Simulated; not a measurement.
# BAs (honeycomb monolayer): band gap by G0W0 on PBE, part 2 of 2

Aim: the quasiparticle gap of BAs (honeycomb monolayer), starting from PBE.

PBE, then G0W0 on it, plane waves, PAW. Known limits of the many-body steps: finite bands, screening cutoff and k mesh; no spin-orbit coupling in G0W0; screening cutoff under 40 eV in some runs; crude mesh.

So far. Step 2 (Bands along the symmetry lines): Over mesh and path the gap is 0.741 eV, direct, at k = (0.333, 0.333, 0.000). The program's warnings for this run: xc potential rough in thin density. Step 3 (One-shot GW): Over 8 of 12 irreducible mesh points the G0W0 gap is 1.327 eV, direct, at k = (0.333, 0.333, 0.000). The PBE gap of this run on the mesh is 0.755 eV. The two states that bound the G0W0 gap lie that far apart at the start, so the correction of the gap is 1.327 − 0.755 = +0.572 eV.

In doubt: masses and optical values from hybrid runs of this build are listed as unsure (in some of the runs), which bears on the screening that GW takes from such a start.

### 4. Spin-orbit coupling

This run has two-component orbitals with spin-orbit coupling.

This step: DFT, PBE with spin-orbit coupling, plane waves, PAW.

Input file input.yaml:

```yaml
crystal:
  lattice:
    - [3.3844929256, 0.0, 0.0]
    - [-1.6922464628, 2.9310568525, 0.0]
    - [0.0, 0.0, 23.2]
  atoms:
    - { symbol: B, position: [0.3333333333, 0.6666666667, 0.4998895178] }
    - { symbol: As, position: [0.6666666667, 0.3333333333, 0.5001104822] }
  periodic: [true, true, false]
kpoints:
  mp_grid: { grid: [9, 9, 1] }
  band_path:
    path:
      - [0, 0, 0]
      - [0.5, 0, 0]
      - [0.3333333333333, 0.3333333333333, 0]
      - [0, 0, 0]
    npoints: 10
hamiltonian:
  xc: pbe
scf:
  occupations: { method: fermi_dirac, width: 0.02 }
  n_extra_bands: 8
magnetization:
  noncollinear: true
  spin_orbit: true
output:
  eigenvalues: true
  write_density: true
  write_potential: true
  elf: true
  volumetric_format: npy
```

Command:

```sh
$ dft run input.yaml --threads 3 --pin off --max-ram 92160MiB --backend cuda --events-out ev --progress --plain --runs-dir out --devices 1 --max-vram 13GiB  # rebuilt from the run's record
```

Numbers of over 12 decimals in the logs are rounded to 6 here.

Output:

```text
[...]
GPUs: using 1 of 1 available (devices: 1).
[...]
non-collinear run that drives no moment, with spin-orbit: no starting moment large enough to seed its density (crystal.atoms[].spin), no starting occupations that ask for one, no magnetisation constraint and no magnetic field, so the semilocal B_xc is pinned to zero
[...]
GPU FFT provider: cuFFT
GPU libraries: cuBLAS 13.8.2, cuFFT 12.4.0, cuSOLVER 12.3.4
Crystal: 2 atoms, lattice volume = 230.147 Å³
Basis set: ecut = 420 eV, 4517 PW (Γ)
Bands: 26, of which v1, the nominal top of the filled ones, is band 18 counted from 1 (17 counted from 0)
Symmetry: 6 space group operations + 6 with time reversal
[...]
k-points: 12 of 81 (time reversal used)
Projection manifold: j_resolved (fully-relativistic pseudo-atomic orbitals)
[...]
GPU buffer pool allocated for 92160 grid points (all kernels)
[...]
SCF iter   1: F=—  HF=-5012.119764 eV  |F-HF|=—  |Δ(HF+E_count)|=         —  Δρ=2.69e-2  dr2=2.31e0  dr2_m=0.00e0 (ungated)  ethr=3.10e-3  |M|=0.00e0 ∫|m|=0.00e0 μB  |m|>n=0.0e0 m-floor=0.0e0 τ_xc=0.0e0  β_m=0.30  ⟨swp⟩=17.2  Hψ=3095  notcnv=0
[...]
SCF iter   8: F=-5011.468764 eV  HF=-5011.468764 eV  |F-HF|=5.79e-8  |Δ(HF+E_count)|=   1.12e-6  Δρ=4.59e-6  dr2=8.22e-8  dr2_m=0.00e0 (ungated)  ethr=5.56e-10  |M|=0.00e0 ∫|m|=0.00e0 μB  |m|>n=0.0e0 m-floor=0.0e0 τ_xc=0.0e0  ⟨swp⟩=18.2  Hψ=2582  notcnv=0
SCF 1 converged in 8 iterations: F = -5011.468764 eV  dr2 = 8.22e-8
[...]
SCF converged after 8 iterations
Magnetization: |M| = 0.0000 μB,  M = (+0.0000, +0.0000, +0.0000) μB
Absolute magnetization: 0.0000 μB (∫|m|)
  site 0: m = (+0.0000, +0.0000, +0.0000) μB, |m| = 0.0000 μB  (R = 0.81 Å)
  site 1: m = (+0.0000, +0.0000, +0.0000) μB, |m| = 0.0000 μB  (R = 0.81 Å)
Free energy (F): -5011.468764 eV
[...]
Internal energy: -5011.468764 eV  (E = F + TS)
E sigma→0 (E₀):  -5011.468764 eV
Fermi energy:    -4.530811 eV
[...]
--- Band table (eV; the first three rows and the last of 12) ---
  k-point 0: bands = [... 14 lower, -6.5169, -6.5169, -6.3729, -6.3729, -1.3011 (-1.3012°), -1.3011 (-1.3012°), -1.1130 (-1.1131°), -1.1130 (-1.1131°), ... 4 higher]
  k-point 1: bands = [... 14 lower, -7.4982, -7.4978, -6.7909, -6.7909, -1.1058 (-1.1059°), -1.1058 (-1.1058°), -0.9674 (-0.9675°), -0.9674 (-0.9675°), ... 4 higher]
  k-point 2: bands = [... 14 lower, -8.0691, -8.0688, -7.4943, -7.4943, -1.5586, -1.5584, -0.4179 (-0.4181°), -0.4176 (-0.4178°), ... 4 higher]
  k-point 11: bands = [... 14 lower, -10.9524, -10.8296, -4.9101, -4.9080, -4.1542, -4.1509, 1.5089, 1.5148, ... 4 higher]
  ° read free of the cell's end (the report's vacuum.weakly_bound_levels)
```

It took 9.2 s on 1 × NVIDIA H100 80GB HBM3 (shared by 6 runs) with 3 threads of AMD EPYC 7R13 (Zen 3), shared host; peak memory 1.1 GiB.

This step gave:

```yaml
filled_bands: 18
gap: 0.7539 eV
valence_top_at: K
conduction_bottom_at: K
least_direct_gap: 0.7539 eV
cell_height: 23.2 Å
thickness_between_outer_atoms: 0.005126 Å
ionisation_potential_top_face: 4.906 eV
electron_affinity_top_face: 4.152 eV
```

Over mesh and path the gap is 0.754 eV, direct, at k = (0.333, 0.333, 0.000). PBE+SOC against PBE: 0.754 − 0.741 = +0.013 eV. The runs also differ in mesh (6×6×1 and 9×9×1), so how much of this comes from spin-orbit coupling alone is not known. The program's warnings for this run: xc potential rough in thin density.

### 5. Side by side

Each gap is the least one over the points named; times are wall times on shared hosts, not benchmarks. A G0W0 time includes the run's own self-consistent start. Rows marked * are further runs, not shown as steps, whose inputs differ from the G0W0 step on the same start in the columns given; solver thresholds can differ too.

```tsv
level	mesh	files, cutoff	bands summed, screening	points	gap (eV)	valence top	conduction bottom	least direct gap (eV)	time
PBE	6×6×1	soft_2 PAW, 420 eV	-	mesh and path	0.741	(0.333, 0.333, 0.000)	(0.333, 0.333, 0.000)	0.741	7.4 s
PBE+SOC	9×9×1	soft_2 PAW, 420 eV	-	mesh and path	0.754	(0.333, 0.333, 0.000)	(0.333, 0.333, 0.000)	0.754	9.2 s
G0W0@PBE*	9×9×1	soft_2 PAW, 420 eV	108, 33 eV	8 of 12 irreducible mesh points	1.289	(0.333, 0.333, 0.000)	(0.333, 0.333, 0.000)	1.289	20 s
G0W0@PBE*	9×9×1	soft_2 PAW, 420 eV	289, 66 eV	8 of 12 irreducible mesh points	1.307	(0.333, 0.333, 0.000)	(0.333, 0.333, 0.000)	1.307	49 s
G0W0@PBE	9×9×1	soft_2 PAW, 420 eV	611, 110 eV	8 of 12 irreducible mesh points	1.327	(0.333, 0.333, 0.000)	(0.333, 0.333, 0.000)	1.327	55 s
G0W0@PBE*	9×9×1	soft_2 PAW, 420 eV	1116, 165 eV	8 of 12 irreducible mesh points	1.332	(0.333, 0.333, 0.000)	(0.333, 0.333, 0.000)	1.332	2.6 min
G0W0@PBE*	12×12×1	soft_2 PAW, 420 eV	289, 66 eV	10 of 19 irreducible mesh points	1.381	(0.333, 0.333, 0.000)	(0.333, 0.333, 0.000)	1.381	62 s
G0W0@PBE*	3×3×1	soft_2 PAW, 420 eV	289, 66 eV	all 3 irreducible mesh points	0.729	(0.333, 0.333, 0.000)	(0.333, 0.333, 0.000)	0.729	10 s
G0W0@PBE*	6×6×1	soft_2 PAW, 420 eV	289, 66 eV	5 of 7 irreducible mesh points	1.155	(0.333, 0.333, 0.000)	(0.333, 0.333, 0.000)	1.155	15 s
```

### 6. Outcome

| Property | Result |
| --- | --- |
| PBE gap over mesh and path | 0.741 eV, direct, at k = (0.333, 0.333, 0.000) |
| G0W0@PBE gap over 8 of 12 irreducible mesh points | 1.327 eV, direct, at k = (0.333, 0.333, 0.000) |
| PBE+SOC gap over mesh and path | 0.754 eV |
| estimated limit in bands and cutoff, on this mesh | 1.338 eV |
| GW settings | 9×9×1 mesh, 602 empty bands, screening to 110 eV |
| known limits | finite bands, screening cutoff and k mesh; no spin-orbit coupling in G0W0; screening cutoff under 40 eV in some runs; crude mesh |

Over 8 of 12 irreducible mesh points the G0W0 gap is 1.327 eV, direct, at k = (0.333, 0.333, 0.000). The PBE gap of this run on the mesh is 0.755 eV. The two states that bound the G0W0 gap lie that far apart at the start, so the correction of the gap is 1.327 − 0.755 = +0.572 eV. The valence state moves by −5.326 − (−4.908) = −0.418 eV and the conduction state by −3.999 − (−4.152) = +0.153 eV, on the run's own scale; with 108 bands the edge states move by −0.017 and +0.516 eV, so the split between the edges depends on the bands and cutoff. Both edges that PBE shows over mesh and path lie at k points where levels were corrected. Levels at other points were not corrected, so a lower G0W0 gap elsewhere in the zone is not ruled out. From 108 bands and 33 eV to 1116 bands and 165 eV the gap moves by 1.332 − 1.289 = +0.043 eV (rung by rung 1.289, 1.307, 1.327, 1.332 eV); bands and screening cutoff rise together, so their parts are not told apart. A line in one over the bands through the two highest rungs gives 1.332 + (1.332 − 1.327) × 611 / (1116 − 611) = 1.338 eV, and through the pair below 1.327 + (1.327 − 1.307) × 289 / (611 − 289) = 1.345 eV. The two agree within 0.03 eV and the same two states bound the gap in each rung, so 1.338 eV is taken as an estimate of the limit on this mesh. With the 12×12×1 mesh in place of the 9×9×1 mesh and all else as in the G0W0@PBE row with 289 bands, the gap differs by 1.381 − 1.307 = +0.074 eV, and that of the start by 0.759 − 0.755 = +0.004 eV. With the 3×3×1 mesh in place of the 9×9×1 mesh and all else as in the G0W0@PBE row with 289 bands, the gap differs by 0.729 − 1.307 = −0.578 eV, and that of the start by 0.624 − 0.755 = −0.131 eV. With the 6×6×1 mesh in place of the 9×9×1 mesh and all else as in the G0W0@PBE row with 289 bands, the gap differs by 1.155 − 1.307 = −0.152 eV, and that of the start by 0.741 − 0.755 = −0.014 eV. G0W0 on other starts in this series, not shown as steps and not all at these settings: 1.686 eV on HSE06 (9×9×1, soft_2 PAW, 289 bands, 66 eV). PBE+SOC against PBE: 0.754 − 0.741 = +0.013 eV. The runs also differ in mesh (6×6×1 and 9×9×1), so how much of this comes from spin-orbit coupling alone is not known. What spin-orbit coupling does to the G0W0 levels was not computed, so no sum with the G0W0 gap is formed. For the G0W0 step: the program marks 6 of the 32 corrected levels as in doubt (Z under floor), neither edge state among them. The G0W0 runs are scalar-relativistic. G0W0 is shown with one set of atomic data (soft_2 PAW), so the error from the files is not known here. A screening cutoff under 40 eV is crude: G0W0@PBE with 108 bands at 33 eV. The 3×3×1 mesh is crude for this cell: the images of its supercell lie only 10 Å apart.

[Paths, hosts, dates, memory and timing lines, banners, echoed tables and standing remarks are left out of the program output.]

[Logs are printed without paths, hosts, clocks, repeated set-up lines and the standing remarks that a program may print on its own settings, such as how far it seeks lower states.]

[Runs of the session that timed out or met a known fault of the program may be left out.]

[Cells called generated may have been cut or substituted from an entry of the Crystallography Open Database or the Materials Project.]

[Hosts, paths, dates, database ids (printed as entryN), source tags and the programs' standing remarks are cut or masked in the printed files.]
